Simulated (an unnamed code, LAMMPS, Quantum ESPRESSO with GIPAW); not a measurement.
# Separating shift and quadrupolar coupling in 27Al MQMAS of a model aluminosilicate glass

The model is an aluminosilicate glass of 38 atoms, Si7Al6BaO24, relaxed by DFT; shifts by GIPAW (PBE, against aqueous Al3+), field gradients by PAW. The triple-quantum MAS spectrum is simulated at 18.8 T (208.7 MHz, spin 5/2), sheared, with both axes in ppm so that δ_F1 = δ_iso − (10/17) δ_QIS and the centre of gravity δ_F2 = δ_iso + δ_QIS.

| ridge | atoms | δ_F1 (ppm) | δ_F2 (ppm) |
| --- | --- | --- | --- |
| 1 | 1 | 79.45 | 60.54 |
| 2 | 1 | 79.32 | 55.80 |
| 3 | 1 | 77.14 | 42.72 |
| 4 | 1 | 74.69 | 46.28 |
| 5 | 1 | 70.30 | 58.72 |
| 6 | 1 | 63.72 | 50.35 |

Q: What are the isotropic shift and the quadrupolar product behind each ridge?

δ_iso = (17 δ_F1 + 10 δ_F2) / 27 and δ_QIS = (17/27)(δ_F2 − δ_F1) = −6000 (P_Q/ν0)² ppm, with P_Q = |C_Q| (1 + η²/3)^½.

| ridge | δ_iso (ppm) | P_Q (MHz) | surroundings in the model | mean bond (Å) | bridge angle (°) |
| --- | --- | --- | --- | --- | --- |
| 1 | 72.4 | 9.30 | Al[4] | 1.782 | 128 |
| 2 | 70.6 | 10.37 | Al[4] | 1.784 | 128 |
| 3 | 64.4 | 12.55 | Al[4] | 1.789 | 142 |
| 4 | 64.2 | 11.40 | Al[4] | 1.777 | 135 |
| 5 | 66.0 | 7.28 | Al[4] | 1.785 | 140 |
| 6 | 58.8 | 7.82 | Al[4] | 1.775 | 148 |

The last columns come from the model and can't be read from the spectrum alone. Sites with P_Q over about 8 MHz are hard to excite and would be weak in a measured spectrum. Over the 6 sites of class Al[4], δ_iso falls with the mean bridging angle, by 0.59 ppm for each degree (correlation -0.94; few points, so a rough guide). The shares of structural units belong to this one small cell, cooled at 50 K/ps, and are not those of a real glass; strain and the lack of motion tend to raise C_Q of tetrahedral and modifier sites. In tests on four oxide crystals this set-up gave field gradients 4 to 9 % above those of a second PAW code at oxygen, and 6 % below at Al in corundum. Spin-orbit coupling is missing, which matters for the heavy atoms and their light neighbours. The response used a single k-point, (¼, ¼, ¼). In tests on three oxide cells of about 25 atoms that left errors of 1 to 3.5 ppm on Si and Al, under 1 ppm on B, Li and H and 5 to 12 ppm on O (r.m.s., against a shifted 2×2×2 mesh); other nuclei were not tested. Spans missed by up to 10 ppm on Si and Al and by tens of ppm on O, so none are given for anions. The reference line of 27Al has a scatter of 4.0 ppm.

Measured cost of this study's runs, whether or not they are used above (PBE, BaAl6Si7O24, 38 atoms), on shared hosts:

| program | run | k-mesh | cutoff | hardware | wall time |
| --- | --- | --- | --- | --- | --- |
| unnamed code | SCF and fields at the nuclei | 2×2×2 | 420 eV | 4 threads of Arm Neoverse V1 | 23 s |

Each time is that of one step. Some steps read the files of earlier runs, which need not all be listed here.

[Hosts, paths, dates, database ids (printed as entryN), source tags and the programs' standing remarks are cut or masked in the printed files.]

[Where a shifted k mesh is named, it is that of the shielding runs; field gradients and relaxations by the unnamed code can have run on the unshifted mesh.]

[This study's Quantum ESPRESSO runs used a patched development version (8.0dev).]
